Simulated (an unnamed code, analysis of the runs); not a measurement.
# linear Y chain: one bond drawn out, part 2 of 3

Wanted: the passage from contact to tunnelling in a linear Y chain.

unnamed code; DFT PBE, plane waves, PAW; relaxation of a chain's period (the session's first sound run).

So far, conductance of the junction (G₀): step 4 (transmission, stretch of the bond -0.2 Å, k-mesh 1×1×4) 3.90; step 5 (stretch of the bond 0.3 Å) 3.77.

### 7. Transmission, stretch of the bond 0.7 Å, k-mesh 1×1×4

This step: DFT PBE, plane waves, PAW; transmission of a junction in a chain (unnamed code).

The bond is now opened by 0.7 Å, the other bonds kept.

The cell differs from the one that the last finished run ended in (c 36.154 → 36.554 Å).

input.yaml

```yaml
crystal:
  lattice:
    - [7.5, 0.0, 0.0]
    - [0.0, 7.5, 0.0]
    - [0.0, 0.0, 36.5542936312]
  atoms:
    - { symbol: "Y", position: [0.5, 0.5, 0.0] }
    - { symbol: "Y", position: [0.5, 0.5, 0.081737534] }
    - { symbol: "Y", position: [0.5, 0.5, 0.163475067] }
    - { symbol: "Y", position: [0.5, 0.5, 0.245212601] }
    - { symbol: "Y", position: [0.5, 0.5, 0.326950134] }
    - { symbol: "Y", position: [0.5, 0.5, 0.408687668] }
    - { symbol: "Y", position: [0.5, 0.5, 0.509574799] }
    - { symbol: "Y", position: [0.5, 0.5, 0.591312332] }
    - { symbol: "Y", position: [0.5, 0.5, 0.673049866] }
    - { symbol: "Y", position: [0.5, 0.5, 0.754787399] }
    - { symbol: "Y", position: [0.5, 0.5, 0.836524933] }
    - { symbol: "Y", position: [0.5, 0.5, 0.918262466] }
kpoints:
  mp_grid: { grid: [1, 1, 4] }
scf:
  occupations: { method: fermi_dirac, width: 0.05 }
hamiltonian:
  xc: pbe
output:
  transmission:
    e_range: [-2, 2]
    de: 0.035
    kmesh: [1, 1]
    reduced_basis: true
    leads: [[11, 0]]
  dos: { projected: true, e_range: [-4, 3] }
  write_potential: true
  write_density: true
  volumetric_format: npy
```

The run is started by

```bash
> dft run input.yaml --threads 4 --pin off --max-ram 8192MiB --backend cpu --events-out ev --progress --plain --runs-dir out
```

Run time: 63 s. Hardware: 4 threads of Intel Xeon Platinum 8259CL at 2.50GHz (Skylake/Cascade Lake), shared host; peak memory 2.9 GiB.

Transmission, one spin against energy, zero at the Fermi level:

```csv
energy (eV),"transmission, one spin"
-2.00,0.997
-1.90,1.000
-1.79,0.997
-1.69,0.994
-1.58,0.995
-1.48,0.999
-1.37,1.000
-1.23,0.995
-1.12,0.988
-1.02,0.981
-0.92,0.977
-0.81,0.973
-0.70,0.970
-0.60,0.967
-0.49,1.03
-0.39,1.67
-0.28,1.89
-0.18,2.55
-0.07,2.92
-0.01,2.97
0.07,2.94
0.17,2.81
0.28,2.68
0.38,2.57
0.48,3.32
0.59,3.42
0.69,3.36
0.80,4.20
0.91,3.92
1.01,3.52
1.11,3.17
1.22,2.95
1.36,1.52
1.47,1.47
1.57,1.44
1.68,1.39
1.78,1.18
1.89,1.19
1.99,1.16
```

The conductance is 2.95 G₀, with 4 channels a spin open in the lead. The conductance is 0.78 times that of the last run that gave one. The lead's Hamiltonian steps by 21.0 meV, which the program lets pass, though it counts in the error estimate.

### 8. Transmission, stretch of the bond 1.2 Å, k-mesh 1×1×4

The bond is now opened by 1.2 Å, the other bonds kept.

The cell differs from the one that the last finished run ended in (c 36.554 → 37.054 Å).

input.yaml, the sections that differ from step 7:

```yaml
crystal:
  lattice:
    - [7.5, 0.0, 0.0]
    - [0.0, 7.5, 0.0]
    - [0.0, 0.0, 37.0542936312]
  atoms:
    - { symbol: "Y", position: [0.5, 0.5, 0.0] }
    - { symbol: "Y", position: [0.5, 0.5, 0.080634591] }
    - { symbol: "Y", position: [0.5, 0.5, 0.161269182] }
    - { symbol: "Y", position: [0.5, 0.5, 0.241903772] }
    - { symbol: "Y", position: [0.5, 0.5, 0.322538363] }
    - { symbol: "Y", position: [0.5, 0.5, 0.403172954] }
    - { symbol: "Y", position: [0.5, 0.5, 0.516192455] }
    - { symbol: "Y", position: [0.5, 0.5, 0.596827046] }
    - { symbol: "Y", position: [0.5, 0.5, 0.677461637] }
    - { symbol: "Y", position: [0.5, 0.5, 0.758096228] }
    - { symbol: "Y", position: [0.5, 0.5, 0.838730818] }
    - { symbol: "Y", position: [0.5, 0.5, 0.919365409] }
# kpoints, scf, hamiltonian, output: as in step 7
```

Elapsed: 62 s, on 4 threads; peak memory 2.9 GiB.

The conductance is 1.86 G₀, with 4 channels a spin open in the lead. The conductance is 0.63 times that of the last run that gave one. The lead's Hamiltonian steps by 27.4 meV, which the program calls too much for a lead.

### 9. Transmission between the leads, stretch of the bond 1.8 Å, k-mesh 1×1×4

The bond is now opened by 1.8 Å, the other bonds kept.

The cell differs from the one that the last finished run ended in (c 37.054 → 37.654 Å).

input.yaml

```yaml
crystal:
  lattice:
    - [7.5, 0.0, 0.0]
    - [0.0, 7.5, 0.0]
    - [0.0, 0.0, 37.6542936312]
  atoms:
    - { symbol: "Y", position: [0.5, 0.5, 0.0] }
    - { symbol: "Y", position: [0.5, 0.5, 0.079349724] }
    - { symbol: "Y", position: [0.5, 0.5, 0.158699448] }
    - { symbol: "Y", position: [0.5, 0.5, 0.238049172] }
    - { symbol: "Y", position: [0.5, 0.5, 0.317398896] }
    - { symbol: "Y", position: [0.5, 0.5, 0.396748619] }
    - { symbol: "Y", position: [0.5, 0.5, 0.523901657] }
    - { symbol: "Y", position: [0.5, 0.5, 0.603251381] }
    - { symbol: "Y", position: [0.5, 0.5, 0.682601104] }
    - { symbol: "Y", position: [0.5, 0.5, 0.761950828] }
    - { symbol: "Y", position: [0.5, 0.5, 0.841300552] }
    - { symbol: "Y", position: [0.5, 0.5, 0.920650276] }
kpoints:
  mp_grid: { grid: [1, 1, 4] }
scf:
  occupations: { method: fermi_dirac, width: 0.05 }
hamiltonian:
  xc: pbe
output:
  transmission:
    e_range: [-2, 2]
    de: 0.035
    kmesh: [1, 1]
    reduced_basis: true
    leads: [[11, 0]]
  dos: { projected: true, e_range: [-4, 3] }
  write_potential: true
  write_density: true
  volumetric_format: npy
  elf: true
```

The job ended after 64 s (4 threads; peak memory 2.9 GiB).

Table of transmission, one spin by energy, zero at the Fermi level:

```csv
energy (eV),"transmission, one spin"
-2.00,0.321
-1.90,0.423
-1.79,0.552
-1.69,0.664
-1.58,0.720
-1.48,0.720
-1.37,0.689
-1.23,0.641
-1.12,0.619
-1.02,0.612
-0.92,0.615
-0.81,0.623
-0.70,0.631
-0.60,0.635
-0.49,0.639
-0.39,0.686
-0.28,0.714
-0.18,0.795
-0.07,0.976
-0.01,1.06
0.07,1.10
0.17,1.14
0.28,1.17
0.38,1.18
0.48,2.16
0.59,1.48
0.69,1.27
0.73,1.49
0.80,1.24
0.91,1.19
1.01,1.19
1.11,1.18
1.22,1.10
1.36,1.03
1.47,1.04
1.57,1.03
1.68,0.988
1.78,0.798
1.89,0.990
1.92,1.01
1.99,0.937
```

The conductance is 1.05 G₀, with 4 channels a spin open in the lead. The conductance is 0.57 times that of the last run that gave one. The lead's Hamiltonian steps by 30.8 meV, which the program calls too much for a lead. The largest term of the program's error estimate is 5 %.

### 10. Landauer integrals

This step: Landauer integrals over the computed T(E), interpolated linearly between its energies (analysis of the runs above).

This step gave:

```
conductance at 300 K, interpolated from T(E) : 1.054 G₀
thermopower at 300 K                         : -6.248 μV/K
Lorenz number over L0                        : 0.9775
```

T(E) held rigid; rough near sharp steps of T(E). The conductance at 300 K by shift of the leads' level:

shift of the leads' level (eV), conductance at 300 K (G₀) and a bar from the least value:
```
    -1.65       0.68 ##
    -1.55       0.72 ###
    -1.40       0.70 ##
    -1.30       0.66 #
    -1.20       0.63 #
    -1.10       0.62 
    -0.95       0.61 
    -0.85       0.62 
    -0.75       0.63 
    -0.65       0.63 #
    -0.50       0.64 #
    -0.40       0.68 ##
    -0.30       0.72 ###
    -0.15       0.85 ######
    -0.05       1.00 ##########
     0.05       1.09 #############
     0.15       1.14 ##############
     0.30       1.17 ###############
     0.40       1.24 #################
     0.50       1.74 ##############################
     0.65       1.38 ####################
     0.75       1.33 ###################
     0.85       1.21 ################
     0.95       1.19 ###############
     1.10       1.18 ###############
     1.20       1.12 #############
     1.30       1.05 ############
     1.40       1.03 ###########
     1.55       1.03 ###########
     1.65       0.99 ##########
```

T(E) held rigid; rough near sharp steps of T(E). Table of thermopower at 300 K by shift of the leads' level:

```csv
shift of the leads' level (eV),thermopower at 300 K (μV/K)
-1.65,-6.71
-1.55,-1.24
-1.45,2.25
-1.40,3.20
-1.30,3.67
-1.20,2.73
-1.10,1.25
-1.05,0.555
-0.95,-0.451
-0.85,-0.850
-0.75,-0.780
-0.65,-0.514
-0.60,-0.481
-0.50,-2.17
-0.40,-4.70
-0.30,-3.79
-0.20,-10.7
-0.15,-12.8
-0.05,-9.06
0.05,-4.18
0.15,-2.28
0.20,-1.81
0.30,-1.53
0.40,-14.9
0.50,-7.98
0.60,13.5
0.65,7.69
0.75,5.55
0.85,3.94
0.95,0.175
1.05,0.615
1.10,2.35
1.20,4.50
1.30,3.40
1.40,0.0411
1.45,-0.0411
1.55,1.12
1.65,7.93
```

The two levels move by half the bias each and T(E) is held rigid. Table of current from the zero-bias T(E) by bias:

```csv
bias (V),current from the zero-bias T(E) (μA)
0.000,0
0.100,8.15
0.200,16.2
0.300,24.0
0.400,31.6
0.500,39.0
0.600,46.3
0.700,53.6
0.800,61.0
0.900,68.7
1.000,77.6
1.100,86.7
1.200,95.3
1.300,103
1.400,111
1.500,119
1.600,126
1.700,133
1.800,140
1.900,147
2.000,154
```

The thermopower is -6.25 μV/K. The Lorenz ratio is 0.98, where the Wiedemann-Franz law gives 1. Moving the level by up to 0.1 eV either way gives -12 to -3.0 μV/K.

### 11. Transmission, stretch of the bond 2.5 Å, k-mesh 1×1×4

This step: DFT PBE, plane waves, PAW; transmission of a junction in a chain (unnamed code).

The bond is now opened by 2.5 Å, the other bonds kept.

The cell differs from the one that the last finished run ended in (c 37.654 → 38.354 Å).

input.yaml

```yaml
crystal:
  lattice:
    - [7.5, 0.0, 0.0]
    - [0.0, 7.5, 0.0]
    - [0.0, 0.0, 38.3542936312]
  atoms:
    - { symbol: "Y", position: [0.5, 0.5, 0.0] }
    - { symbol: "Y", position: [0.5, 0.5, 0.077901521] }
    - { symbol: "Y", position: [0.5, 0.5, 0.155803042] }
    - { symbol: "Y", position: [0.5, 0.5, 0.233704562] }
    - { symbol: "Y", position: [0.5, 0.5, 0.311606083] }
    - { symbol: "Y", position: [0.5, 0.5, 0.389507604] }
    - { symbol: "Y", position: [0.5, 0.5, 0.532590875] }
    - { symbol: "Y", position: [0.5, 0.5, 0.610492396] }
    - { symbol: "Y", position: [0.5, 0.5, 0.688393917] }
    - { symbol: "Y", position: [0.5, 0.5, 0.766295438] }
    - { symbol: "Y", position: [0.5, 0.5, 0.844196958] }
    - { symbol: "Y", position: [0.5, 0.5, 0.922098479] }
kpoints:
  mp_grid: { grid: [1, 1, 4] }
scf:
  occupations: { method: fermi_dirac, width: 0.05 }
hamiltonian:
  xc: pbe
output:
  transmission:
    e_range: [-2, 2]
    de: 0.035
    kmesh: [1, 1]
    reduced_basis: true
    leads: [[11, 0]]
  dos: { projected: true, e_range: [-4, 3] }
  write_potential: true
  write_density: true
  volumetric_format: npy
```

Wall time 76 s (4 threads); peak memory 3 GiB.

The conductance is 0.530 G₀, with 4 channels a spin open in the lead. The conductance is 0.50 times that of the last run that gave one. The lead's Hamiltonian steps by 33.0 meV, which the program calls too much for a lead. The largest term of the program's error estimate is 11 %.

### 12. Transmission, stretch of the bond 3.3 Å, k-mesh 1×1×4

The bond is now opened by 3.3 Å, the other bonds kept.

The cell differs from the one that the last finished run ended in (c 38.354 → 39.154 Å).

input.yaml, the sections that differ from step 11:

```yaml
crystal:
  lattice:
    - [7.5, 0.0, 0.0]
    - [0.0, 7.5, 0.0]
    - [0.0, 0.0, 39.1542936312]
  atoms:
    - { symbol: "Y", position: [0.5, 0.5, 0.0] }
    - { symbol: "Y", position: [0.5, 0.5, 0.076309838] }
    - { symbol: "Y", position: [0.5, 0.5, 0.152619676] }
    - { symbol: "Y", position: [0.5, 0.5, 0.228929514] }
    - { symbol: "Y", position: [0.5, 0.5, 0.305239352] }
    - { symbol: "Y", position: [0.5, 0.5, 0.38154919] }
    - { symbol: "Y", position: [0.5, 0.5, 0.542140972] }
    - { symbol: "Y", position: [0.5, 0.5, 0.61845081] }
    - { symbol: "Y", position: [0.5, 0.5, 0.694760648] }
    - { symbol: "Y", position: [0.5, 0.5, 0.771070486] }
    - { symbol: "Y", position: [0.5, 0.5, 0.847380324] }
    - { symbol: "Y", position: [0.5, 0.5, 0.923690162] }
# kpoints, scf, hamiltonian, output: as in step 11
```

The job ended after 73 s (4 threads; peak memory 3.1 GiB).

The conductance is 0.195 G₀, with 4 channels a spin open in the lead. The conductance is 0.37 times that of the last run that gave one. The lead's Hamiltonian steps by 34.1 meV, which the program calls too much for a lead. The largest term of the program's error estimate is 15 %.

### 13. The open system, stretch of the bond 4.2 Å, k-mesh 1×1×3

The bond is now opened by 4.2 Å, the other bonds kept.

The cell differs from the one that the last finished run ended in (c 39.154 → 40.054 Å).

input.yaml, the sections that differ from step 12:

```yaml
crystal:
  lattice:
    - [7.5, 0.0, 0.0]
    - [0.0, 7.5, 0.0]
    - [0.0, 0.0, 40.0542936312]
  atoms:
    - { symbol: "Y", position: [0.5, 0.5, 0.0] }
    - { symbol: "Y", position: [0.5, 0.5, 0.074595194] }
    - { symbol: "Y", position: [0.5, 0.5, 0.149190388] }
    - { symbol: "Y", position: [0.5, 0.5, 0.223785582] }
    - { symbol: "Y", position: [0.5, 0.5, 0.298380776] }
    - { symbol: "Y", position: [0.5, 0.5, 0.37297597] }
    - { symbol: "Y", position: [0.5, 0.5, 0.552428836] }
    - { symbol: "Y", position: [0.5, 0.5, 0.62702403] }
    - { symbol: "Y", position: [0.5, 0.5, 0.701619224] }
    - { symbol: "Y", position: [0.5, 0.5, 0.776214418] }
    - { symbol: "Y", position: [0.5, 0.5, 0.850809612] }
    - { symbol: "Y", position: [0.5, 0.5, 0.925404806] }
kpoints:
  mp_grid: { grid: [1, 1, 3] }
# scf, hamiltonian, output: as in step 12
```

Wall time 68 s (4 threads); peak memory 2.4 GiB; 4 min of CPU time.

The conductance is 0.0507 G₀, with 4 channels a spin open in the lead. The conductance is 0.26 times that of the last run that gave one. The lead's Hamiltonian steps by 34.4 meV, which the program calls too much for a lead. The largest term of the program's error estimate is 17 %.

### 14. Side by side

Times are for 4 threads of Intel Xeon Platinum 8259CL at 2.50GHz (Skylake/Cascade Lake), shared host. Results by setting:

```csv
no.,stretch of the bond (Å),conductance at 300 K (G₀),time,memory (GiB)
1,-0.2,3.897,63 s,2.8
2,0.3,3.774,62 s,2.8
3,0.7,2.955,63 s,2.9
4,1.2,1.856,62 s,2.9
5,1.8,1.055,64 s,2.9
6,2.5,0.5297,76 s,3.0
7,3.3,0.1946,73 s,3.1
8,4.2,0.05068,68 s,2.4
```

The runs together. Table of transmission by energy, zero at the Fermi level:

```csv
energy (eV),-0.2,0.3,1.2,1.8,3.3,4.2
-2.0000,0.978,0.995,0.798,0.321,0.0168,0.00256
-1.7550,0.980,0.990,0.955,0.594,0.0467,0.00770
-1.5100,0.983,0.992,0.973,0.725,0.0867,0.0155
-1.2650,0.993,0.999,0.920,0.652,0.0828,0.0157
-0.9850,0.999,0.999,0.873,0.612,0.0873,0.0179
-0.7400,1.000,0.998,0.866,0.629,0.105,0.0235
-0.4950,1.97,1.44,0.870,0.639,0.122,0.0296
-0.2500,3.54,3.17,1.23,0.725,0.132,0.0341
-0.0050,3.90,3.78,1.87,1.06,0.191,0.0496
0.2400,3.87,3.70,1.71,1.16,0.344,0.0996
0.4850,4.82,4.55,2.45,2.16,0.731,0.230
0.7650,5.75,5.50,2.54,1.29,0.736,0.341
0.9400,5.80,5.59,1.74,1.18,0.796,0.416
1.0100,5.82,5.58,1.72,1.19,0.811,0.438
1.1150,5.84,5.45,1.67,1.18,0.818,0.459
1.2550,5.79,5.22,1.44,1.09,0.805,0.468
1.5000,3.56,2.81,1.10,1.04,0.742,0.447
1.7450,2.96,2.14,0.942,0.686,0.313,0.162
```

[end of part 2 of 3]

[Logs are printed without paths, hosts, clocks, repeated set-up lines and the standing remarks that a program may print on its own settings, such as how far it seeks lower states.]

[Hosts, paths, dates, database ids (printed as entryN), source tags and the programs' standing remarks are cut or masked in the printed files.]
